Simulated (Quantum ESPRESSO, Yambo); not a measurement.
# ZrSeS (1T monolayer (Janus)): G0W0 with Yambo, start to end, part 2 of 3

Aim: the G0W0 gap of ZrSeS (1T monolayer (Janus)) on PBE with spin-orbit coupling, step by step.

Quantum ESPRESSO 7.5 and Yambo 5.3.0; PBE and many-body steps on it, plane waves. Known limits of the many-body steps: not at the basis limit.

So far. Step 2 (Ground state): The gap is indirect, with the least direct gap 0.49 eV higher. Step 3 (Bands along the symmetry lines): The gap is 0.643 eV, −0.018 eV from the run before at this level.

## 4. Empty states on the mesh, 6×6×1 mesh, 168 bands

Level of this step: DFT, PBE with spin-orbit coupling, plane waves, norm-conserving pseudopotentials (Quantum ESPRESSO).

The sums over transitions need many empty states on a uniform mesh; this step solves for them.

The input, pw.in:

```
&control
  calculation = 'nscf'
  prefix = 'x'
  outdir = 'o'
  pseudo_dir = 'pseudo'
/
&system
  ibrav = 0
  nat = 3
  ntyp = 3
  ecutwfc = 104.0
  nbnd = 168
  force_symmorphic = .true.
  noncolin = .true.
  lspinorb = .true.
/
&electrons
  conv_thr = 1e-9
  electron_maxstep = 80
  diago_full_acc = .true.
  diago_thr_init = 5e-6
/
ATOMIC_SPECIES
  Zr 91.224 Zr.upf
  S 32.06 S.upf
  Se 78.971 Se.upf
CELL_PARAMETERS angstrom
  3.7479602731 0.0000000002 0.0000000000
  -1.8739801368 3.2458288088 0.0000000000
  0.0000000000 0.0000000000 16.0000000000
ATOMIC_POSITIONS crystal
  Zr 0.0000000000 0.0000000000 0.5051880400
  S 0.3333333333 0.6666666667 0.5917507882
  Se 0.6666666667 0.3333333333 0.4030611718
K_POINTS automatic
  6 6 1 0 0 0
```

Run with:

```bash
$ OMP_NUM_THREADS=1 mpirun -n 4 pw.x -nk 4 -in pw.in > pw.out
```

Log:

```text
[banner, memory and clock lines left out]
Program PWSCF v.7.5 starts

     Atomic positions and unit cell read from directory:
     o/x.save/

     Message from routine setup:
     using ibrav=0 with symmetry is DISCOURAGED, use correct ibrav instead

     G-vector sticks info

     bravais-lattice index     =            0
     lattice parameter (alat)  =       7.0826  a.u.
     unit-cell volume          =    1313.5215 (a.u.)^3
     number of atoms/cell      =            3
     number of atomic types    =            3
     number of electrons       =        42.00
     number of Kohn-Sham states=          168
     kinetic-energy cutoff     =     104.0000  Ry
     charge density cutoff     =     416.0000  Ry
     Exchange-correlation= PBE
                           (   1   4   3   4   0   0   0)
     Non magnetic calculation with spin-orbit

     celldm(1)=   7.082618  celldm(2)=   0.000000  celldm(3)=   0.000000
     celldm(4)=   0.000000  celldm(5)=   0.000000  celldm(6)=   0.000000

     crystal axes: (cart. coord. in units of alat)
               a(1) = (   1.000000   0.000000   0.000000 )
               a(2) = (  -0.500000   0.866025   0.000000 )
               a(3) = (   0.000000   0.000000   4.268989 )

     reciprocal axes: (cart. coord. in units 2 pi/alat)
               b(1) = (  1.000000  0.577350 -0.000000 )
               b(2) = ( -0.000000  1.154701  0.000000 )
               b(3) = (  0.000000 -0.000000  0.234248 )
     Pseudo is Norm-conserving + core correction, Zval = 12.0
     Generated using ONCVPSP code by D. R. Hamann
     Using radial grid of 1622 points, 10 beta functions with:
     Pseudo is Norm-conserving + core correction, Zval =  6.0
     Generated using ONCVPSP code by D. R. Hamann
     Using radial grid of 1146 points, 10 beta functions with:
     Pseudo is Norm-conserving + core correction, Zval = 24.0
     Generated using ONCVPSP code by D. R. Hamann
     Using radial grid of 1214 points, 10 beta functions with:
     Zr               12.00    91.22400     Zr( 1.00)
     S                 6.00    32.06000     S ( 1.00)
     Se               24.00    78.97100     Se( 1.00)

      6 Sym. Ops. (no inversion) found

   Cartesian axes

     site n.     atom                  positions (alat units)
         1        Zr     tau(   1) = (   0.0000000   0.0000000   2.1566420  )
         2        S      tau(   2) = (  -0.0000000   0.5773503   2.5261774  )
         3        Se     tau(   3) = (   0.5000000   0.2886751   1.7206636  )

     number of k points=     7
                       cart. coord. in units 2pi/alat
        k(    1) = (   0.0000000   0.0000000   0.0000000), wk =   0.0277778
        k(    2) = (  -0.0000000   0.1924501   0.0000000), wk =   0.1666667
        k(    3) = (  -0.0000000   0.3849002   0.0000000), wk =   0.1666667
        k(    4) = (   0.0000000  -0.5773503   0.0000000), wk =   0.0833333
        k(    5) = (   0.1666667   0.2886751   0.0000000), wk =   0.1666667
        k(    6) = (   0.1666667   0.4811252   0.0000000), wk =   0.3333333
        k(    7) = (   0.3333333   0.5773503   0.0000000), wk =   0.0555556

     Dense  grid:   188069 G-vectors     FFT dimensions: (  45,  45, 200)

     The potential is recalculated from file :
     o/x.save/charge-density

     Starting wfcs are   54 randomized atomic wfcs +  114 random wfcs

     Band Structure Calculation

     End of band structure calculation

          k = 0.0000 0.0000 0.0000 ( 23595 PWs)   bands (ev):

  -207.3344-207.3344-150.8113-150.8113-144.9440-144.9440-144.9359-144.9359
   -49.8235 -49.8235 -47.5962 -47.5962 -47.5862 -47.5862 -46.7047 -46.7047
   -46.6975 -46.6975 -46.6905 -46.6905 -29.0038 -29.0038 -27.2783 -27.2783
   -27.1931 -27.1931 -13.2982 -13.2982 -12.2974 -12.2974  -4.5070  -4.5070
[...]
[... 9 further rows ...]
[...]
k =-0.0000 0.1925 0.0000 ( 23574 PWs)   bands (ev):

  -207.3344-207.3344-150.8113-150.8113-144.9440-144.9440-144.9359-144.9359
[...]
[... 9 further rows ...]
[...]
k =-0.0000 0.3849 0.0000 ( 23546 PWs)   bands (ev):

  -207.3344-207.3344-150.8113-150.8113-144.9440-144.9440-144.9359-144.9359
[...]
[... 9 further rows ...]
    25.1298  25.1301  25.1689  25.1727  25.3988  25.3991  25.6756  25.6808
    26.0097  26.0197  26.3130  26.3134  26.5424  26.5433  26.8891  26.8894

          k = 0.0000-0.5774 0.0000 ( 23484 PWs)   bands (ev):

     [... further k-points ...]

     highest occupied, lowest unoccupied level (ev):    -0.4167    0.2268

     XML data file, pseudopotentials, collected wavefunctions
```

Elapsed: 3.7 min, on 4 MPI ranks of Arm Neoverse V1, shared host; peak memory 3.1 GiB.

Numbers from this step:

```
gap                                                           : 0.6435 eV
k of the valence top                                          : 0, 0, 0
k of the conduction bottom                                    : 0, -0.5, 0
least direct gap                                              : 1.149 eV
k points computed                                             : 7
lowest point of the top converged band, above the valence top : 26.00 eV
```

On this mesh the gap is 0.643 eV.

## 5. Conversion and set-up

This step: Yambo 5.3.0; conversion and set-up on PBE with spin-orbit coupling, plane waves, norm-conserving pseudopotentials.

The states are converted to the many-body program's format and the q mesh is built.

Run with:

```bash
$ (cd o/x.save; p2y > p2y.log; mv SAVE ../..); yambo > setup.log
```

Log:

```text
 Yambo, version 5.3.0

 [02] CORE Variables Setup
 =========================

  [02.01] Unit cells
  ==================

  Cell kind             :  HCP
  Atoms in the cell     :  Zr  S  Se
  number of Zr atoms    :  1
  number of S  atoms    :  1
  number of Se atoms    :  1

  List of atomic masses
  Mass of Zr    :  91.22400
  Mass of S     :  32.06000
  Mass of Se    :  78.97100

  List of atomic coordinates    : [cc]
  Zr1       :   0.00000   0.00000  15.27467  order 1
  S1       : -0.66909E-09   4.0892       17.892      order 2
  Se1       :   3.54131   2.04458  12.18680  order 3

  Alat factors          :   7.08262   6.13373  30.23562 [a.u.]
  Direct lattice volume :   1313.52    [a.u.]
  Direct lattice vectors:  A[ 1 ]  A[ 2 ]  A[ 3 ]
   A[ 1 ]:   1.0000      0.61618E-10   0.0000      [iru]
    7.0826      0.37795E-09   0.0000      [cc]
   A[ 2 ]: -0.500000  1.000000  0.000000  [iru]
  -3.541309  6.133727  0.000000  [cc]
   A[ 3 ]:  0.000000  0.000000  1.000000  [iru]
    0.00000   0.00000  30.23562  [cc]

  Recip. lattice volume :  0.188844 [a.u.]
  Recip. lattice vectors:  B[ 1 ]  B[ 2 ]  B[ 3 ]
   B[ 1 ]:  1.000000  0.500000  0.000000  [iku]
   0.887127  0.512183 -0.000000  [cc]
   B[ 2 ]: -0.61618E-10   1.0000       0.0000      [iku]
  -0.54663E-10   1.0244       0.0000      [cc]
   B[ 3 ]:  0.000000  0.000000  1.000000  [iku]
   0.000000 -0.000000  0.207807  [cc]

  [02.02] Symmetries
  ==================

  Inversion symmetry    : yes
  Spatial inversion     : no
  Inversion index       :   7
  K-space Time-reversal : yes
  Magnetic symmetries   : no
  Time-reversal derived K-space symmetries:   7  12
  Group table correct   : yes
  Symmetries units      :  [cc]

   [S  1]:   1.0000      0.52042E-26   0.0000     -0.47146E-16   1.0000       0.0000       0.0000       0.0000       1.0000
   [S  2]: -0.500000  0.866025  0.000000 -0.866025 -0.500000  0.000000  0.000000  0.000000  1.000000
   [S  3]: -0.500000 -0.866025  0.000000  0.866025 -0.500000  0.000000  0.000000  0.000000  1.000000
   [S  4]:  -1.0000     -0.10672E-09   0.0000     -0.15404E-09   1.0000       0.0000       0.0000       0.0000       1.0000
   [S  5]:  0.500000  0.866025  0.000000  0.866025 -0.500000  0.000000  0.000000  0.000000  1.000000
   [S  6]:  0.500000 -0.866025  0.000000 -0.866025 -0.500000  0.000000  0.000000  0.000000  1.000000
   [S* 7]:  -1.0000     -0.52042E-26  -0.0000      0.47146E-16  -1.0000      -0.0000      -0.0000      -0.0000      -1.0000
   [S* 8]:  0.500000 -0.866025 -0.000000  0.866025  0.500000 -0.000000 -0.000000 -0.000000 -1.000000
   [S* 9]:  0.500000  0.866025 -0.000000 -0.866025  0.500000 -0.000000 -0.000000 -0.000000 -1.000000
   [S*10]:   1.0000      0.10672E-09  -0.0000      0.15404E-09  -1.0000      -0.0000      -0.0000      -0.0000      -1.0000
   [S*11]: -0.500000 -0.866025 -0.000000 -0.866025  0.500000 -0.000000 -0.000000 -0.000000 -1.000000
[...]
K/Q-points units:
  rlu = crystal or reduced units; cc = cartesian coordinates; iku = interal k-units

  K [1]          [rlu]:  0.000000  0.000000  0.000000
         WF components:  23595
  K [2]          [rlu]: -0.49788E-26  0.16667       0.0000
         WF components:  23574
  K [3]          [rlu]: -0.15619E-27  0.33333       0.0000
         WF components:  23546
  K [4]          [rlu]: -0.14576E-25 -0.50000       0.0000
         WF components:  23484
  K [5]          [rlu]:  0.166667  0.166667  0.000000
         WF components:  23567
  K [6]          [rlu]:  0.166667  0.333333  0.000000
         WF components:  23477
  K [7]          [rlu]:  0.333333  0.333333  0.000000
         WF components:  23430

  [02.05] Energies & Occupations
  ==============================

  [X] === General ===
  [X] Electronic Temperature                        :  0.000000  0.000000 [eV K]
  [X] Bosonic    Temperature                        :  0.000000  0.000000 [eV K]
  [X] Finite Temperature mode                       : no
  [X] El. density                                   :  0.21578E+24 [cm-3]
  [X] Fermi Level                                   : -0.416703 [eV]

  [X] === Gaps and Widths ===
  [X] Conduction Band Min                           :  0.643470 [eV]
  [X] Valence Band Max                              :  0.000000 [eV]
  [X] Filled Bands                                  :   42
  [X] Empty Bands                                   :   43  168
  [X] Direct Gap                                    :  1.148626 [eV]
  [X] Direct Gap localized at k                     :  1
  [X] Indirect Gap                                  :  0.643470 [eV]
  [X] Indirect Gap between kpts                     :   1   4
  [X] Last valence band width                       :  1.934066 [eV]
  [X] 1st conduction band width                     :  1.203352 [eV]

  E @ K [1]:  [eV]
  -206.9177 -206.9177 -150.3945 -150.3945 -144.5273 -144.5273 -144.5192 -144.5192
[...]
occ @ K [1]
[...]
E @ K [2]:  [eV]
[...]
occ @ K [2]
[...]
E @ K [3]:  [eV]
[...]
occ @ K [3]
[...]
E @ K [4]:  [eV]
[...]
occ @ K [4]
[...]
E @ K [5]:  [eV]
[...]
occ @ K [5]
[...]
E @ K [6]:  [eV]
[...]
occ @ K [6]
[...]
E @ K [7]:  [eV]
[...]
occ @ K [7]
[...]
0.000000  0.000000  0.000000  0.000000  0.000000  0.000000  0.000000  0.000000
   0.000000  0.000000  0.000000  0.000000  0.000000  0.000000  0.000000  0.000000

 [03] Transferred momenta grid and indexing
 ==========================================

 IBZ Q-points                                      :   7
 BZ  Q-points                                      :   36

 K/Q-points units:
 rlu = crystal or reduced units; cc = cartesian coordinates; iku = interal k-units

 Q [1]          [rlu]:  0.000000  0.000000  0.000000
 Q [2]          [rlu]: -0.90732E-17  0.16667       0.0000
 Q [3]          [rlu]: -0.18146E-16  0.33333       0.0000
 Q [4]          [rlu]:  0.27220E-16 -0.50000       0.0000
 Q [5]          [rlu]:  0.166667  0.166667  0.000000
 Q [6]          [rlu]:  0.166667  0.333333  0.000000
 Q [7]          [rlu]:  0.333333  0.333333  0.000000

  [03.01] X indexes
  =================

   [03.01.01] Sigma indexes
   ========================

 [06] Game Over & Game summary
```

[end of part 2 of 3]

[Paths, hosts, dates, memory and timing lines, banners, echoed tables and standing remarks are left out of the program output.]

[Logs are printed without paths, hosts, clocks, repeated set-up lines and the standing remarks that a program may print on its own settings, such as how far it seeks lower states.]

[Runs of the session that timed out or met a known fault of the program may be left out.]

[Hosts, paths, dates, database ids (printed as entryN), source tags and the programs' standing remarks are cut or masked in the printed files.]
